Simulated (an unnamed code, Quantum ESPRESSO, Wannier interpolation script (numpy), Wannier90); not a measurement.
# 2H PtSe2 monolayer: spin Hall conductivity from Wannier functions, part 2 of 3

Wanted: a Wannier model of 2H PtSe2 monolayer with spin–orbit coupling and its spin Hall conductivity.

Quantum ESPRESSO and Wannier90; PBE, plane waves, spinors with spin–orbit coupling; Wannier interpolation.

So far. Step 4 (SCF on spinors): The run, held to time reversal, converged; its Fermi energy lies at 1.22 eV on this program's zero.

### 8. Wannier90

Level of this step: PBE plane-wave DFT on spinors with spin-orbit coupling, PseudoDojo norm-conserving fully relativistic potentials; Wannier functions (Wannier90).

The subspace is chosen for smoothness across the zone with the frozen states kept; with no localisation steps the functions are the projections of the trial orbitals on that subspace.

Contents of w.win:

```
num_wann = 28
num_bands = 94
exclude_bands = 1-28
dis_win_max = 20.22
dis_froz_max = 3.64
dis_num_iter = 100
dis_conv_tol = 1e-7
dis_mix_ratio = 0.8
num_iter = 0
conv_tol = 1e-6
conv_window = 4
num_print_cycles = 50
guiding_centres = true
spinors = true
spn_formatted = true
write_u_matrices = true
begin projections
f=-0.000000,-0.000000,0.500000:s;d
f=0.333333,0.666667,0.589530:s;p
f=0.333333,0.666667,0.410470:s;p
end projections
begin unit_cell_cart
ang
 3.65205992 0.00000000 -0.00000000
 -1.82602996 3.16277667 -0.00000000
 -0.00000000 -0.00000000 16.32000000
end unit_cell_cart
begin atoms_frac
Pt -0.00000000 -0.00000000 0.50000000
Se 0.33333333 0.66666667 0.58952969
Se 0.33333333 0.66666667 0.41047031
end atoms_frac
mp_grid = 4 4 1
begin kpoints
 0.0000000000 0.0000000000 0.0000000000
 0.0000000000 0.2500000000 0.0000000000
 0.0000000000 0.5000000000 0.0000000000
 ... (the rest of the uniform mesh)
end kpoints
```

Launch:

```console
$ OMP_NUM_THREADS=1 mpirun -n 4 wannier90.x w > wannier90.out
```

What it wrote:

```text
[excerpt: banners, tables of k-points and intermediate centres left out]
                                    SYSTEM
                                    ------
                              Lattice Vectors (Ang)
                    a_1     3.652060   0.000000  -0.000000
                    a_2    -1.826030   3.162777  -0.000000
                    a_3    -0.000000  -0.000000  16.320000
                   Unit Cell Volume:     188.50661  (Ang^3)
                        Reciprocal-Space Vectors (Ang^-1)
                    b_1     1.720450   0.993302   0.000000
                    b_2     0.000000   1.986604   0.000000
                    b_3     0.000000   0.000000   0.384999
 *----------------------------------------------------------------------------*
 |   Site       Fractional Coordinate          Cartesian Coordinate (Ang)     |
 +----------------------------------------------------------------------------+
 | pt   1   0.00000   0.00000   0.50000   |    0.00000  -0.00000   8.16000    |
 | se   1   0.33333   0.66667   0.58953   |   -0.00000   2.10852   9.62112    |
 | se   2   0.33333   0.66667   0.41047   |   -0.00000   2.10852   6.69888    |
 *----------------------------------------------------------------------------*
                                ------------
                                K-POINT GRID
                                ------------
             Grid size =  4 x  4 x  1      Total points =   16
 *---------------------------------- MAIN ------------------------------------*
 |  Number of Wannier Functions               :                28             |
 |  Number of Objective Wannier Functions     :                28             |
[... cut ...]
 | Iter  Delta Spread     RMS Gradient      Spread (Ang^2)            |<-- CONV
 +--------------------------------------------------------------------+<-- CONV
 Initial State
      0     0.406E+02     0.0000000000       40.5886311058             <-- CONV
 Final State
  WF centre and spread    1  ( -0.000035,  0.000020,  8.160000 )     1.86539613
  WF centre and spread    2  ( -0.000035,  0.000020,  8.160000 )     1.86539613
  WF centre and spread    3  (  0.000000, -0.000000,  8.160000 )     1.01292526
  WF centre and spread    4  (  0.000000, -0.000000,  8.160000 )     1.01292526
  WF centre and spread    5  ( -0.000000, -0.001368,  8.160000 )     0.98891521
  WF centre and spread    6  ( -0.000000, -0.001368,  8.160000 )     0.98891521
  WF centre and spread    7  ( -0.000000,  0.001393,  8.160000 )     0.98891682
  WF centre and spread    8  ( -0.000000,  0.001393,  8.160000 )     0.98891682
  WF centre and spread    9  (  0.000000, -0.046421,  8.160000 )     1.02432826
  WF centre and spread   10  (  0.000000, -0.046421,  8.160000 )     1.02432826
  WF centre and spread   11  (  0.000000,  0.046416,  8.160000 )     1.02432723
  WF centre and spread   12  (  0.000000,  0.046416,  8.160000 )     1.02432723
  WF centre and spread   13  ( -0.000017,  2.108528,  9.606577 )     1.10922421
  WF centre and spread   14  ( -0.000017,  2.108528,  9.606577 )     1.10922421
  WF centre and spread   15  ( -0.000002,  2.108519,  9.667103 )     1.87486315
  WF centre and spread   16  ( -0.000002,  2.108519,  9.667103 )     1.87486314
  WF centre and spread   17  (  0.000014,  2.119252,  9.563797 )     1.85532606
  WF centre and spread   18  (  0.000014,  2.119252,  9.563797 )     1.85532603
  WF centre and spread   19  ( -0.000001,  2.097214,  9.563801 )     1.85533997
  WF centre and spread   20  ( -0.000001,  2.097214,  9.563801 )     1.85533993
  WF centre and spread   21  ( -0.000017,  2.108528,  6.713423 )     1.10922420
  WF centre and spread   22  ( -0.000017,  2.108528,  6.713423 )     1.10922421
  WF centre and spread   23  ( -0.000002,  2.108519,  6.652897 )     1.87486314
  WF centre and spread   24  ( -0.000002,  2.108519,  6.652897 )     1.87486315
  WF centre and spread   25  (  0.000014,  2.119252,  6.756203 )     1.85532602
  WF centre and spread   26  (  0.000014,  2.119252,  6.756203 )     1.85532606
  WF centre and spread   27  ( -0.000001,  2.097214,  6.756199 )     1.85533993
  WF centre and spread   28  ( -0.000001,  2.097214,  6.756199 )     1.85533996
  Sum of centres and spreads ( -0.000093, 33.734127,228.480000 )    40.58863118
         Spreads (Ang^2)       Omega I      =    30.485664128
        ================       Omega D      =     0.024445939
                               Omega OD     =    10.078521039
    Final Spread (Ang^2)       Omega Total  =    40.588631106
 Writing checkpoint file w.chk... done
 *---------------------------------------------------------------------------*
 |                               PLOTTING                                    |
 *---------------------------------------------------------------------------*
 All done: wannier90 exiting
```

Read from the output:

* gauge-invariant spread: 30.49 Å²
* diagonal spread: 0.02445 Å²
* off-diagonal spread: 10.08 Å²
* total spread: 40.59 Å²

### 9. Check of the interpolation

Before any sum the model is held against the path.

Contents of w.win:

```
(the same file with)
geninterp = true
```

Launch:

```console
$ OMP_NUM_THREADS=1 postw90.x w > geninterp.out
```

What it wrote:

```text
[excerpt: banners, tables of k-points and intermediate centres left out]
                                    SYSTEM
                                    ------
                              Lattice Vectors (Ang)
                    a_1     3.652060   0.000000  -0.000000
                    a_2    -1.826030   3.162777  -0.000000
                    a_3    -0.000000  -0.000000  16.320000
                   Unit Cell Volume:     188.50661  (Ang^3)
                        Reciprocal-Space Vectors (Ang^-1)
                    b_1     1.720450   0.993302   0.000000
                    b_2     0.000000   1.986604   0.000000
                    b_3     0.000000   0.000000   0.384999
 *----------------------------------------------------------------------------*
 |   Site       Fractional Coordinate          Cartesian Coordinate (Ang)     |
 +----------------------------------------------------------------------------+
 | pt   1   0.00000   0.00000   0.50000   |    0.00000  -0.00000   8.16000    |
 | se   1   0.33333   0.66667   0.58953   |   -0.00000   2.10852   9.62112    |
 | se   2   0.33333   0.66667   0.41047   |   -0.00000   2.10852   6.69888    |
 *----------------------------------------------------------------------------*
 *-------------------------------- POSTW90 -----------------------------------*
 |  Number of Wannier Functions               :                28             |
 |  Number of electrons per state             :                 1             |
 |  Scissor shift applied to conduction bands :             0.000             |
 |  Number of valence bands                   :       not defined             |
 |  Fermi energy (eV)                         :             0.000             |
 |  Output verbosity (1=low, 5=high)          :                 1             |
[... cut ...]
 *----------------------------------------------------------------------------*
 *----------------------------------------------------------------------------*
 *------------------------Generic Band Interpolation--------------------------*
 |  Compute Properties at given k-points      :                 T             |
 |  Calculate band gradients                  :                 F             |
 |  Write data into a single file             :                 T             |
 *----------------------------------------------------------------------------*
 *---------------------------------- K-MESH ----------------------------------*
 +----------------------------------------------------------------------------+
 |                    Distance to Nearest-Neighbour Shells                    |
 |                    ------------------------------------                    |
 |          Shell             Distance (Ang^-1)          Multiplicity         |
 |          -----             -----------------          ------------         |
 +----------------------------------------------------------------------------+
 | The b-vectors are chosen automatically                                     |
 | The following shells are used:                       1,  2                 |
 +----------------------------------------------------------------------------+
 |                        Shell   # Nearest-Neighbours                        |
 |                        -----   --------------------                        |
 |                          1               2                                 |
 |                          2               6                                 |
 +----------------------------------------------------------------------------+
 | Completeness relation is fully satisfied [Eq. (B1), PRB 56, 12847 (1997)]  |
 +----------------------------------------------------------------------------+
 |                  b_k Vectors (Ang^-1) and Weights (Ang^2)                  |
 |                  ----------------------------------------                  |
 |            No.         b_k(x)      b_k(y)      b_k(z)        w_b           |
 |            ---        --------------------------------     --------        |
 +----------------------------------------------------------------------------+
 |                           b_k Directions (Ang^-1)                          |
 |                           -----------------------                          |
 |            No.           x           y           z                         |
 |            ---        --------------------------------                     |
 +----------------------------------------------------------------------------+
 Reading restart information from file w.chk :
 written on   at 21:40:40 ... done
 *---------------------------------------------------------------------------*
 |                      Generic Band Interpolation routines                  |
 *---------------------------------------------------------------------------*
 |                                All done.                                  |
 *---------------------------------------------------------------------------*
 *===========================================================================*
 *===========================================================================*
 All done: postw90 exiting
```

Wannier model against the run's bands. Electronic bands along the path, in eV, zero at the Fermi level; # counts the bands kept:

```
  point    #14    #15    #16    #17    #18   #19   #20   #21
      Γ   0.33   0.33   0.57   0.57   0.79  0.79  0.88  0.88
halfway  -0.80  -0.80  -0.32  -0.32   0.06  0.06  1.00  1.00
      M  -2.09  -2.09  -1.52  -1.52   1.02  1.02  1.35  1.35
halfway  -2.52  -2.33  -1.42  -0.80   0.74  0.77  1.18  1.22
      K  -2.73  -2.72  -1.28  -0.50   0.40  0.61  1.05  1.23
halfway  -1.20  -1.06  -0.73  -0.47  -0.13  0.06  1.01  1.17
      Γ   0.33   0.33   0.57   0.57   0.79  0.79  0.88  0.88
```

The same for DFT:

```
point    #14    #15    #16    #17   #18   #19   #20   #21
    Γ   0.33   0.33   0.57   0.57  0.79  0.79  0.88  0.88
    M  -2.09  -2.09  -1.52  -1.52  1.02  1.02  1.35  1.35
    K  -2.74  -2.73  -1.26  -0.49  0.42  0.62  1.05  1.23
    Γ   0.33   0.33   0.57   0.57  0.79  0.79  0.88  0.88
```

Read from the output:

```
miss along the path near the Fermi energy, r.m.s.  : 0.02 eV
miss along the path near the Fermi energy, largest : 0.0814 eV
```

(Continued in part 3 of 3.)

[Logs and program files are shortened in this print: banners, set-up blocks, solver, clock and traceback lines can be left out without a mark of their own.]

[Logs are printed without paths, hosts, clocks, repeated set-up lines and the standing remarks that a program may print on its own settings, such as how far it seeks lower states.]

[Hosts, paths, dates, database ids (printed as entryN), source tags and the programs' standing remarks are cut or masked in the printed files.]

[Where a cell is said to come from a database of computed structures, the database is the Materials Project.]

[Lattice constants of own cells that a recipe calls measured were typed without a cited source.]

[This study's Quantum ESPRESSO runs used version 7.5.]
